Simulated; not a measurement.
# The 1T-ZnCl2 bilayer (AA) under a gate, part 2 of 3

Wanted: Fermi level and gate voltage of the 1T-ZnCl2 bilayer (AA) as it is charged.

Plane-wave DFT, LDA, built-in PAW (the session's first sound run).

So far. Step 2 (Relaxing the slab): The lattice constant a goes from 3.064 to 3.474 Å.

## Step 3: Gated layer, added electrons 0, start network

The slab is cut off from its images along the normal. A charged sheet stands for each gate, the layer takes the opposite charge, and a barrier ahead of the sheet keeps electrons from leaking to it. The uncharged case sets the zero; a dense mesh is needed because few carriers fill a small part of the zone.

The cell differs from the one that the last finished run ended in (c 47.624 → 46.664 Å).

File input.yaml:

```yaml
crystal:
  lattice:
    - [3.4736096527, 0.0, 0.0]
    - [-1.7368048264, 3.0082342021, 0.0]
    - [0.0, 0.0, 46.6643333533]
  atoms:
    - { symbol: Cl, position: [0.6666666667, 0.3333333333, 0.4103776616] }
    - { symbol: Zn, position: [0.0, 0.0, 0.4392410811] }
    - { symbol: Cl, position: [0.3333333333, 0.6666666667, 0.4681239766] }
    - { symbol: Cl, position: [0.6666666667, 0.3333333333, 0.5318760234] }
    - { symbol: Zn, position: [0.0, 0.0, 0.5607589189] }
    - { symbol: Cl, position: [0.3333333333, 0.6666666667, 0.5896223384] }
  periodic: [true, true, false]
  symmetry: { detect: true }
kpoints:
  mp_grid: { grid: [42, 42, 1] }
  band_path:
    path: [[0, 0, 0], [0.5, 0, 0], [0.33333333, 0.33333333, 0], [0, 0, 0]]
    npoints: 16
hamiltonian:
  xc: lda
scf:
  occupations: { method: fermi_dirac, width: 0.05 }
  convergence: { dr2_threshold: 1.0e-10 }
output:
  forces: true
  eigenvalues: true
  dos: { projected: true, e_range: [-3, 3], de: 0.01 }
  write_potential: true
  write_density: true
  volumetric_format: npy
  elf: true
external_charges:
  - { charge: 0, barrier: 10, axis: 3, height: 30.514, sigma: 0.25 }
```

Launch:

```
dft run input.yaml --threads 4 --pin off --max-ram 12288MiB --backend cpu --events-out ev --progress --plain --runs-dir out
```

Numbers of over 12 decimals in the logs are rounded to 6 here.

Log:

```text
[...]
Crystal: 6 atoms, lattice volume = 487.616 Å³
Basis set: ecut = 420 eV, 9521 PW (Γ)
Bands: 32, of which v1, the nominal top of the filled ones, is band 26 counted from 1 (25 counted from 0)
Symmetry: 6 space group operations
k-points: 169 of 1764 (time reversal used)
[...]
SCF iter   1: F=—  HF=-10675.269790 eV  |F-HF|=—  |Δ(HF+E_count)|=         —  Δρ=4.40e-3  dr2=7.62e-2  ethr=1.77e-3  ⟨swp⟩=22.0  Hψ=54531  notcnv=0
[...]
SCF iter  10: F=-10675.245240 eV  HF=-10675.245240 eV  |F-HF|=3.64e-11  |Δ(HF+E_count)|=  6.37e-11  Δρ=8.59e-8  dr2=2.53e-11  ethr=1.00e-12  ⟨swp⟩=23.3  Hψ=59940  notcnv=0
SCF 1 converged in 10 iterations: F = -10675.245240 eV  dr2 = 2.53e-11
[...]
NSCF: frozen V_eff on 49 k-points
[...]
SCF converged after 10 iterations
Free energy (F): -10675.245240 eV
[...]
Internal energy: -10675.245240 eV  (E = F + TS)
E sigma→0 (E₀):  -10675.245240 eV
Fermi energy:    -5.499769 eV
[...]
--- Forces (eV/Å), atoms and charges each counted from 1 ---
  atom   1  Cl    -0.00000000    -0.00000000    -0.00153333
  atom   2  Zn     0.00000000     0.00000000    -0.00032764
  atom   3  Cl     0.00000000     0.00000000     0.00197250
  atom   4  Cl    -0.00000000    -0.00000000    -0.00194398
  atom   5  Zn    -0.00000000    -0.00000000    -0.00141426
  atom   6  Cl     0.00000000     0.00000000    -0.00875401
  external charge   1     0.00000000     0.00000000     0.01200495
  max |Σ_I F_I| component, the external charges' with the atoms': 4.24e-6 eV/Å
--- Band table (eV; the first three rows and the last of 169) ---
  k-point 0: bands = [... 22 lower, -7.8473, -7.8473, -7.7947, -7.7947, -3.3465, -2.7617, -1.4765, -1.4475, ... 2 higher]
  k-point 1: bands = [... 22 lower, -7.8672, -7.8475, -7.8139, -7.7942, -3.3194, -2.7431, -1.4466, -1.4176, ... 2 higher]
  k-point 2: bands = [... 22 lower, -7.9252, -7.8709, -7.8483, -7.7930, -3.2409, -2.6897, -1.3594, -1.3304, ... 2 higher]
  k-point 168: bands = [... 22 lower, -8.5803, -8.5803, -8.2084, -8.2084, -2.5203, -2.1443, 0.5997, 0.6015, ... 2 higher]
```

Run time: 3.4 min. Hardware: 4 threads of Arm Neoverse N1, shared host; peak memory 2 GiB; 14 min of CPU time.

In the SCF lines HF is the Harris–Foulkes energy and dr2 the Hartree energy of the density residual, in eV; the loop may stop once dr2 is under the threshold and the program's other checks hold. Hψ counts applications of the Hamiltonian.

Numbers from this step:

```yaml
gap_on_the_k_mesh: 4.445 eV
gap_along_the_path: 4.445 eV
smallest_direct_gap_along_the_path: 4.448 eV
gap_the_smaller_of_path_and_mesh: 4.445 eV
potential_beyond_the_upper_barrier_and_gate_less_the_barrier_from_the_fermi_level: 5.483 eV
```

Running mean over a fixed 2.8 Å (it still follows the layers) of the planar mean; beyond a gate it holds the 10 eV model barrier. Electron's electrostatic potential energy less the Fermi level against z:

```csv
z (Å),electron's electrostatic potential energy less the Fermi level (eV)
4,5.52
6,5.52
8,5.52
10,5.52
12,5.52
14,5.52
16,5.50
18,1.61
20,-6.00
22,-2.51
24,-0.0981
26,-6.31
28,-1.07
30,8.52
32,15.3
34,15.5
36,15.5
38,15.5
40,15.5
42,15.5
```

The density of states has structure finer than the step of the table below, so its rows give means over 0.2 eV, whole bins alone (the curve runs from -3 to 3 eV). Peaks (eV: height): -2.92: 12.1, -2.65: 26.5, -2.59: 32.7, -2.49: 16.2, 2.98: 8.99.

Density of states against energy, zero at the Fermi level of the run, which the smearing sets inside the gap; means over each step:

```csv
energy (eV),density of states (states/eV a cell)
-2.8,7.77
-2.6,15.9
-2.4,7.83
-2.2,0.180
-2.0,0
-1.8,0
-1.6,0
-1.4,0
-1.2,0
-1.0,0
-0.8,0
-0.6,0
-0.4,0
-0.2,0
0.0,0
0.2,0
0.4,0
0.6,0
0.8,0
1.0,0
1.2,0
1.4,0
1.6,0
1.8,0
2.0,0
2.2,0.380
2.4,1.80
2.6,2.23
2.8,3.04
```

Projected DOS per atom over height of the atomic layer and energy from the Fermi level. Layers: Cl Zn Cl Cl Zn Cl from below.

Ten even steps from '_' (0.00 states/eV) to '@' (3.50 states/eV), each cell a mean:
```
__::____::__
__..____..__
____________
____________
____________
____________
____________
____________
____________
____________
____________
____________
____________
____________
____________
____________
____________
____________
____________
::__::::__::
%%..@@@@..%%
++__++++__++
```
Columns: height of the atomic layer (Å) from 19.1 to 27.5 (not evenly spaced); rows upwards: energy from the Fermi level (eV) from -2.98 to 2.97.

Electronic bands along the path, in eV, zero at the Fermi level of the run, which the smearing sets inside the gap:

```csv
point,band 23,band 24,band 25,band 26,band 27,band 28,band 29,band 30
Γ,-2.35,-2.35,-2.29,-2.29,2.15,2.74,4.02,4.05
halfway,-3.16,-2.66,-2.43,-2.34,3.05,3.28,4.83,5.14
M,-2.77,-2.69,-2.54,-2.42,2.23,2.33,4.72,4.86
halfway,-2.99,-2.90,-2.72,-2.59,2.79,2.87,5.52,5.85
K,-3.08,-3.08,-2.71,-2.71,2.98,3.36,6.10,6.10
halfway,-2.99,-2.88,-2.75,-2.48,3.31,3.38,5.61,5.70
Γ,-2.35,-2.35,-2.29,-2.29,2.15,2.74,4.02,4.05
```

Electrostatic potential energy in the ca plane at fractional y = 0.000, with atoms of Zn within 0.2 Å of it. With pseudopotentials it is smooth inside the atoms' cores, unlike the true potential.

Ten even steps from '0' (-42 eV) to '9' (0 eV), each cell a mean:
```
99999999999999999999972000489999999986100168
99999999999999999999986223789999999998422589
99999999999999999999888778889999999988877888
99999999999999999998888998888899999888899888
99999999999999999998888999888899999888999988
99999999999999999999888888888999999888888888
99999999999999999999987556889999999998755789
99999999999999999999984001589999999987200278
99999999999999999999971000389999999985000058
```
Columns run along c (16.0 Å, from fractional 0.25 to 0.60 of the cell; values clipped at the 3rd and 97th percentile), rows up along a (3.5 Å). Atoms in or near the plane, at fractional coordinates: Zn at (0.44, 0.00), Zn at (0.56, 0.00).

Valence density in the ca plane at fractional y = 0.000, with atoms of Zn within 0.2 Å of it. It is the smooth field of the valence electrons, not physical close to the nuclei.

Ten steps, logarithmic in the rise over the least value, from '0' (0 e/Å³) to '9' (32 e/Å³), each cell a mean:
```
00000000000000000000013786200000000001488410
00000000000000000000011332100000000001233210
00000000000000000000111111111000000111111111
00000000000000000001111000111100001111100111
00000000000000000001111000111100001111100111
00000000000000000001111001111100000111100111
00000000000000000000011121110000000011122111
00000000000000000000012564100000000001355310
00000000000000000000013897200000000001599510
```
Columns run along c (16.0 Å, from fractional 0.25 to 0.60 of the cell), rows up along a (3.5 Å). Atoms in or near the plane, at fractional coordinates: Zn at (0.44, 0.00), Zn at (0.56, 0.00).

ELF in the ca plane at fractional y = 0.000, with atoms of Zn within 0.2 Å of it. It is the smooth field of the valence electrons, not physical close to the nuclei.

Ten even steps from '0' (0.00) to '9' (0.79), each cell a mean:
```
00000000000000000000111000110000000011100111
00000000000000000012221111122210001222111122
00000000000000001357763112467630025775211257
00000000000000012589996213799951048998411489
00000000000000013689996213799961048998511589
00000000000000002478984212689841037887311378
00000000000000000134532111245420013543111134
00000000000000000001111001111000000111100111
00000000000000000000111000110000000011000011
```
Columns run along c (16.0 Å, from fractional 0.25 to 0.60 of the cell), rows up along a (3.5 Å). Atoms in or near the plane, at fractional coordinates: Zn at (0.44, 0.00), Zn at (0.56, 0.00).

The gap, the smaller of path and mesh, is 4.445 eV.

## Step 4: Gated layer, added electrons 1×10¹³ per cm²

input.yaml: that of step 3 with these lines changed.

```diff
@@ -14,2 +14,3 @@
   symmetry: { detect: true }
+total_charge: -0.010449
 kpoints:
@@ -27,3 +28,2 @@
   eigenvalues: true
-  dos: { projected: true, e_range: [-3, 3], de: 0.01 }
   write_potential: true
@@ -31,4 +31,4 @@
   volumetric_format: npy
-  elf: true
 external_charges:
   - { charge: 0, barrier: 10, axis: 3, height: 30.514, sigma: 0.25 }
+  - { charge: 0.010449, axis: 3, height: 32.014, sigma: 0.42 }
```

Log:

```text
[...]
Crystal: 6 atoms, lattice volume = 487.616 Å³
Basis set: ecut = 420 eV, 9521 PW (Γ)
Bands: 33, of which v1, the nominal top of the filled ones, is band 26 counted from 1 (25 counted from 0)
Symmetry: 6 space group operations
k-points: 169 of 1764 (time reversal used)
[...]
SCF iter   1: F=—  HF=-10676.075878 eV  |F-HF|=—  |Δ(HF+E_count)|=         —  Δρ=1.63e-2  dr2=2.32e0  ethr=3.10e-3  ⟨swp⟩=20.4  Hψ=54960  notcnv=0  defer=59
[...]
SCF iter  12: F=-10675.277239 eV  HF=-10675.277239 eV  |F-HF|=1.20e-10  |Δ(HF+E_count)|=  2.87e-10  Δρ=5.41e-8  dr2=6.67e-12  ethr=1.00e-12  ⟨swp⟩=27.5  Hψ=53910  notcnv=0
SCF 1 converged in 12 iterations: F = -10675.277239 eV  dr2 = 6.67e-12
[...]
SCF converged after 12 iterations
Free energy (F): -10675.277239 eV
[...]
Internal energy: -10675.275333 eV  (E = F + TS)
E sigma→0 (E₀):  -10675.276286 eV
Entropy (-TS):   -0.001905 eV (-0.318 meV/atom)
Fermi energy:    -3.044618 eV
[...]
--- Forces (eV/Å), atoms and charges each counted from 1 ---
  atom   1  Cl    -0.00000000    -0.00000000    -0.00119517
  atom   2  Zn    -0.00000000     0.00000000    -0.01133537
  atom   3  Cl     0.00000000     0.00000000     0.01259477
  atom   4  Cl    -0.00000000    -0.00000000     0.01203399
  atom   5  Zn    -0.00000000    -0.00000000    -0.05385096
  atom   6  Cl     0.00000000     0.00000000     0.02966311
  external charge   1     0.00000000     0.00000000     0.01303868
  external charge   2     0.00000000     0.00000000    -0.00094510
  max |Σ_I F_I| component, the external charges' with the atoms': 3.96e-6 eV/Å
--- Band table (eV; the first three rows and the last of 169) ---
  k-point 0: bands = [... 22 lower, -7.5396, -7.5396, -7.4299, -7.4299, -3.0188, -2.4312, -1.1745, -1.0804, ... 3 higher]
  k-point 1: bands = [... 22 lower, -7.5593, -7.5396, -7.4493, -7.4296, -2.9917, -2.4124, -1.1445, -1.0505, ... 3 higher]
  k-point 2: bands = [... 22 lower, -7.6169, -7.5400, -7.5068, -7.4289, -2.9131, -2.3586, -1.0573, -0.9636, ... 3 higher]
  k-point 168: bands = [... 22 lower, -8.2591, -8.2493, -7.8749, -7.8612, -2.1910, -1.8039, 0.9153, 0.9421, ... 3 higher]
```

It took 3.7 min on 4 threads; peak memory 2.1 GiB.

This step gave:

| Item | Value |
| --- | --- |
| energy at zero smearing | -10675.2763 eV |
| potential beyond the upper barrier and gate, less the barrier, from the Fermi level | 2.636 eV |

Electronic bands along the path, in eV, zero at the Fermi level:

```csv
point,band 23,band 24,band 25,band 26,band 27,band 28,band 29,band 30
Γ,-4.49,-4.49,-4.39,-4.39,0.03,0.61,1.87,1.96
halfway,-5.28,-4.78,-4.57,-4.44,0.92,1.17,2.70,3.00
M,-4.91,-4.79,-4.68,-4.52,0.09,0.23,2.59,2.74
halfway,-5.12,-5.02,-4.84,-4.70,0.65,0.77,3.39,3.73
K,-5.21,-5.20,-4.83,-4.82,0.85,1.24,3.96,3.99
halfway,-5.12,-5.00,-4.86,-4.60,1.17,1.29,3.52,3.59
Γ,-4.49,-4.49,-4.39,-4.39,0.03,0.61,1.87,1.96
```

Force by atom:

```csv
atom,x (eV/Å),y (eV/Å),z (eV/Å),size
Cl1,0.0000,0.0000,-0.0012,0.0012
Zn2,0.0000,0.0000,-0.0113,0.0113
Cl3,0.0000,0.0000,0.0126,0.0126
Cl4,0.0000,0.0000,0.0120,0.0120
Zn5,0.0000,0.0000,-0.0539,0.0539
Cl6,0.0000,0.0000,0.0297,0.0297
```

Against the uncharged case this takes +2.85 V.

## Step 5: Gated layer, added electrons -1×10¹³ per cm²

input.yaml: that of step 4 with these lines changed.

```diff
@@ -14,3 +14,3 @@
   symmetry: { detect: true }
-total_charge: -0.010449
+total_charge: 0.010449
 kpoints:
@@ -33,2 +33,2 @@
   - { charge: 0, barrier: 10, axis: 3, height: 30.514, sigma: 0.25 }
-  - { charge: 0.010449, axis: 3, height: 32.014, sigma: 0.42 }
+  - { charge: -0.010449, axis: 3, height: 32.014, sigma: 0.42 }
```

Log:

```text
[...]
Crystal: 6 atoms, lattice volume = 487.616 Å³
Basis set: ecut = 420 eV, 9521 PW (Γ)
Bands: 32, of which v1, the nominal top of the filled ones, is band 26 counted from 1 (25 counted from 0)
Symmetry: 6 space group operations
k-points: 169 of 1764 (time reversal used)
[...]
--- Band table (eV; the first three rows and the last of 169) ---
  k-point 0: bands = [... 22 lower, -8.2072, -8.2072, -8.1158, -8.1158, -3.6861, -3.0896, -1.8441, -1.7556, ... 2 higher]
  k-point 1: bands = [... 22 lower, -8.2270, -8.2072, -8.1352, -8.1155, -3.6590, -3.0710, -1.8143, -1.7256, ... 2 higher]
  k-point 2: bands = [... 22 lower, -8.2848, -8.2076, -8.1925, -8.1148, -3.5809, -3.0177, -1.7274, -1.6381, ... 2 higher]
  k-point 168: bands = [... 22 lower, -8.9245, -8.9184, -8.5507, -8.5355, -2.8635, -2.4786, 0.2504, 0.2744, ... 2 higher]
[key lines of the parts left out:]
SCF converged after 11 iterations
Free energy (F): -10675.162704 eV
Fermi energy:    -7.956350 eV
```

It took 3.6 min on 4 threads; peak memory 2 GiB.

Against the uncharged case this takes -2.84 V.

## Step 6: Gated layer, added electrons 3×10¹³ per cm²

input.yaml: that of step 5 with these lines changed.

```diff
@@ -14,3 +14,3 @@
   symmetry: { detect: true }
-total_charge: 0.010449
+total_charge: -0.031348
 kpoints:
@@ -33,2 +33,2 @@
   - { charge: 0, barrier: 10, axis: 3, height: 30.514, sigma: 0.25 }
-  - { charge: -0.010449, axis: 3, height: 32.014, sigma: 0.42 }
+  - { charge: 0.031348, axis: 3, height: 32.014, sigma: 0.42 }
```

Log:

```text
[...]
Crystal: 6 atoms, lattice volume = 487.616 Å³
Basis set: ecut = 420 eV, 9521 PW (Γ)
Bands: 33, of which v1, the nominal top of the filled ones, is band 26 counted from 1 (25 counted from 0)
Symmetry: 6 space group operations
k-points: 169 of 1764 (time reversal used)
[...]
--- Band table (eV; the first three rows and the last of 169) ---
  k-point 0: bands = [... 22 lower, -6.9057, -6.9057, -6.7216, -6.7216, -2.3772, -1.7694, -0.5514, -0.3720, ... 3 higher]
  k-point 1: bands = [... 22 lower, -6.9255, -6.9058, -6.7412, -6.7214, -2.3501, -1.7503, -0.5216, -0.3421, ... 3 higher]
  k-point 2: bands = [... 22 lower, -6.9830, -6.9065, -6.7988, -6.7209, -2.2718, -1.6953, -0.4348, -0.2551, ... 3 higher]
  k-point 168: bands = [... 22 lower, -7.6255, -7.5931, -7.1992, -7.1739, -1.5401, -1.1234, 1.5400, 1.6081, ... 3 higher]
[key lines of the parts left out:]
SCF converged after 12 iterations
Free energy (F): -10675.319142 eV
Fermi energy:    -2.343460 eV
```

Elapsed: 3.6 min, on 4 threads; peak memory 2.1 GiB; 14 min of CPU time.

Against the uncharged case this takes +4.26 V.

## Step 7: Gated layer, added electrons -3×10¹³ per cm²

input.yaml: that of step 6 with these lines changed.

```diff
@@ -14,3 +14,3 @@
   symmetry: { detect: true }
-total_charge: -0.031348
+total_charge: 0.031348
 kpoints:
@@ -33,2 +33,2 @@
   - { charge: 0, barrier: 10, axis: 3, height: 30.514, sigma: 0.25 }
-  - { charge: 0.031348, axis: 3, height: 32.014, sigma: 0.42 }
+  - { charge: -0.031348, axis: 3, height: 32.014, sigma: 0.42 }
```

Log:

```text
[...]
Crystal: 6 atoms, lattice volume = 487.616 Å³
Basis set: ecut = 420 eV, 9521 PW (Γ)
Bands: 32, of which v1, the nominal top of the filled ones, is band 26 counted from 1 (25 counted from 0)
Symmetry: 6 space group operations
k-points: 169 of 1764 (time reversal used)
[...]
--- Band table (eV; the first three rows and the last of 169) ---
  k-point 0: bands = [... 22 lower, -8.9123, -8.9123, -8.7703, -8.7703, -4.3664, -3.7483, -2.5514, -2.3999, ... 2 higher]
  k-point 1: bands = [... 22 lower, -8.9320, -8.9122, -8.7898, -8.7701, -4.3395, -3.7298, -2.5216, -2.3699, ... 2 higher]
  k-point 2: bands = [... 22 lower, -8.9897, -8.9124, -8.8474, -8.7698, -4.2620, -3.6767, -2.4347, -2.2824, ... 2 higher]
  k-point 168: bands = [... 22 lower, -9.6120, -9.5983, -9.2303, -9.1916, -3.5506, -3.1477, -0.4388, -0.3934, ... 2 higher]
[key lines of the parts left out:]
SCF converged after 12 iterations
Free energy (F): -10674.975518 eV
Fermi energy:    -8.674932 eV
```

Run time: 3.6 min. Hardware: 4 threads; peak memory 2 GiB; 14 min of CPU time.

Against the uncharged case this takes -4.27 V.

## Step 8: Gated layer, added electrons 10×10¹³ per cm²

input.yaml: that of step 7 with these lines changed.

```diff
@@ -14,3 +14,3 @@
   symmetry: { detect: true }
-total_charge: 0.031348
+total_charge: -0.104494
 kpoints:
@@ -28,2 +28,3 @@
   eigenvalues: true
+  dos: { projected: true, e_range: [-3, 3], de: 0.01 }
   write_potential: true
@@ -31,4 +32,5 @@
   volumetric_format: npy
+  elf: true
 external_charges:
   - { charge: 0, barrier: 10, axis: 3, height: 30.514, sigma: 0.25 }
-  - { charge: -0.031348, axis: 3, height: 32.014, sigma: 0.42 }
+  - { charge: 0.104494, axis: 3, height: 32.014, sigma: 0.42 }
```

Log:

```text
[...]
Crystal: 6 atoms, lattice volume = 487.616 Å³
Basis set: ecut = 420 eV, 9521 PW (Γ)
Bands: 33, of which v1, the nominal top of the filled ones, is band 26 counted from 1 (25 counted from 0)
Symmetry: 6 space group operations
k-points: 169 of 1764 (time reversal used)
[...]
--- Band table (eV; the first three rows and the last of 169) ---
  k-point 0: bands = [... 22 lower, -4.6820, -4.6820, -4.3878, -4.3878, -0.2888, 0.4616, 1.6079, 1.9574, ... 3 higher]
  k-point 1: bands = [... 22 lower, -4.7025, -4.6830, -4.4074, -4.3876, -0.2624, 0.4821, 1.6361, 1.9872, ... 3 higher]
  k-point 2: bands = [... 22 lower, -4.7609, -4.6859, -4.4653, -4.3873, -0.1858, 0.5413, 1.7175, 2.0735, ... 3 higher]
  k-point 168: bands = [... 22 lower, -5.4800, -5.3675, -4.9049, -4.8670, 0.6530, 1.1711, 3.5847, 3.8097, ... 3 higher]
[key lines of the parts left out:]
SCF converged after 15 iterations
Free energy (F): -10675.258190 eV
Fermi energy:    -0.099850 eV
```

It took 4 min on 4 threads; peak memory 2.1 GiB; 16 min of CPU time.

Running mean over a fixed 2.8 Å (it still follows the layers) of the planar mean; beyond a gate it holds the 10 eV model barrier. Electron's electrostatic potential energy less the Fermi level against z:

```csv
z (Å),electron's electrostatic potential energy less the Fermi level (eV)
4,3.56
5,3.56
6,3.56
7,3.56
8,3.56
9,3.56
10,3.56
11,3.56
12,3.56
13,3.56
14,3.56
15,3.56
16,3.55
17,3.20
18,-0.348
19,-4.48
20,-7.96
21,-7.96
22,-4.50
23,-1.44
24,-2.17
25,-6.13
26,-8.55
27,-7.65
28,-3.92
29,-0.491
30,3.25
31,5.32
32,7.12
33,6.74
34,6.64
35,6.64
36,6.64
37,6.64
38,6.64
39,6.64
40,6.64
41,6.64
42,6.64
43,6.64
```

Against the uncharged case this takes +8.85 V.

[end of part 2 of 3]

[Logs are printed without paths, hosts, clocks, repeated set-up lines and the standing remarks that a program may print on its own settings, such as how far it seeks lower states.]

[Hosts, paths, dates, database ids (printed as entryN), source tags and the programs' standing remarks are cut or masked in the printed files.]

[Maps of the electrostatic potential energy from the program leave out the sawtooth potential of an applied field or a dipole correction, so their vacuum need not be flat; planar profiles and work functions include it.]

[The density of states shown here was stored with 400 of the rows of the run's finer table, so its peaks can read low, often by over a quarter, or be missed, and its means over a window can be off by a tenth or more.]
